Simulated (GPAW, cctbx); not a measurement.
# Reading charge transfer from structure factors

BaCuSnGe2, I4mm (no. 107), a = 4.7491 Å, b = 4.7491 Å, c = 10.5974 Å, α = 90.00°, β = 90.00°, γ = 90.00°.

```csv
atom,mult.,x,y,z
Ba1,2,1/2,1/2,0.4967
Sn1,2,1/2,1/2,0.1034
Ge1,4,0,1/2,0.2561
Cu1,2,0,0,0.3467
```

The start was made by putting kin elements into a known structure type; the compound need not exist, or be stable, in this form.

Absolute values of the static structure factors of the conventional cell from DFT (PBE, GPAW) against free spherical atoms, in electrons:

| hkl | d (Å) | free atoms | crystal |
| --- | --- | --- | --- |
| 002 | 5.299 | 27.19 | 27.27 |
| 101 | 4.334 | 13.77 | 13.79 |
| 110 | 3.358 | 123.01 | 122.61 |
| 112 | 2.837 | 206.93 | 207.13 |
| 103 | 2.834 | 184.25 | 184.04 |
| 004 | 2.649 | 119.13 | 118.95 |
| 200 | 2.375 | 313.86 | 313.19 |
| 202 | 2.167 | 22.55 | 22.70 |
| 211 | 2.083 | 11.88 | 12.08 |
| 114 | 2.080 | 118.86 | 118.02 |

**Question.** Which way does charge move, and which reflections show it best?

Project each element's phase sum on the total phase. |F| rises if density moves to atoms that scatter in phase and falls if it moves to atoms that scatter against it; the rule is for low angles, since changes of shape take over beyond. Where all elements are in phase the terms compete, and the compactness of the donor's and the acceptor's density matters too.

| hkl | Ba in phase | Sn in phase | Ge in phase | Cu in phase | change (e) | (%) |
| --- | --- | --- | --- | --- | --- | --- |
| 002 | -0.8 | +1.6 | +1.1 | -1.5 | +0.08 | +0.3 |
| 101 | -0.4 | +1.5 | 0.0 | -1.4 | +0.02 | +0.1 |
| 110 | +2.0 | +2.0 | -4.0 | +2.0 | -0.40 | -0.3 |
| 112 | +1.9 | +0.9 | +4.0 | -1.0 | +0.20 | +0.1 |
| 103 | +1.9 | +1.4 | 0.0 | +1.6 | -0.21 | -0.1 |
| 004 | +1.3 | -0.5 | +3.3 | -0.2 | -0.18 | -0.2 |
| 200 | +2.0 | +2.0 | +4.0 | +2.0 | -0.67 | -0.2 |
| 202 | -0.6 | +1.7 | +0.8 | -1.6 | +0.15 | +0.7 |

Low-angle reflections that set elements apart and change by more than 0.05 e: 002, 110, 112, 103, 004 and 202 (101 hardly moves and tells little). The signs fit a gain of density on Ge and a loss on Ba, Sn and Cu, apart from 004. The best witness is 202, +0.7 %, where Ge enters with +0.8. The real-space density agrees: Voronoi charges Ba +0.10, Sn +0.02, Ge -0.07, Cu +0.03 e. The shortest bond, Ge–Cu, has Δρ = +0.06 e/Å³ at its midpoint.

Wall times of the underlying runs (BaCuSnGe2), on shared hosts:

| program | run | level | atoms | k-mesh | cutoff | hardware | wall time |
| --- | --- | --- | --- | --- | --- | --- | --- |
| GPAW | relaxation | PBE | 5 | 5×5×5 | 570 eV | 4 MPI ranks of Intel Xeon 6975P-C (Granite Rapids) | 61 s |
| GPAW | SCF and density | PBE | 5 | 6×6×6 | 450 eV | 4 MPI ranks of Intel Xeon 6975P-C (Granite Rapids) | 14 s |
| cctbx | structure factors | – | – | – | – | 1 thread of Intel Xeon 6975P-C (Granite Rapids) | 0.21 s |

Each time is that of one step. Some steps read the files of earlier runs, which need not all be listed here.

[Outputs are excerpts: Python notices, other lines and further rows are left out; steps that failed or that the build refused (PBEsol, TPSS) are not shown.]

[Logs are printed without paths, hosts, clocks, repeated set-up lines and the standing remarks that a program may print on its own settings, such as how far it seeks lower states.]
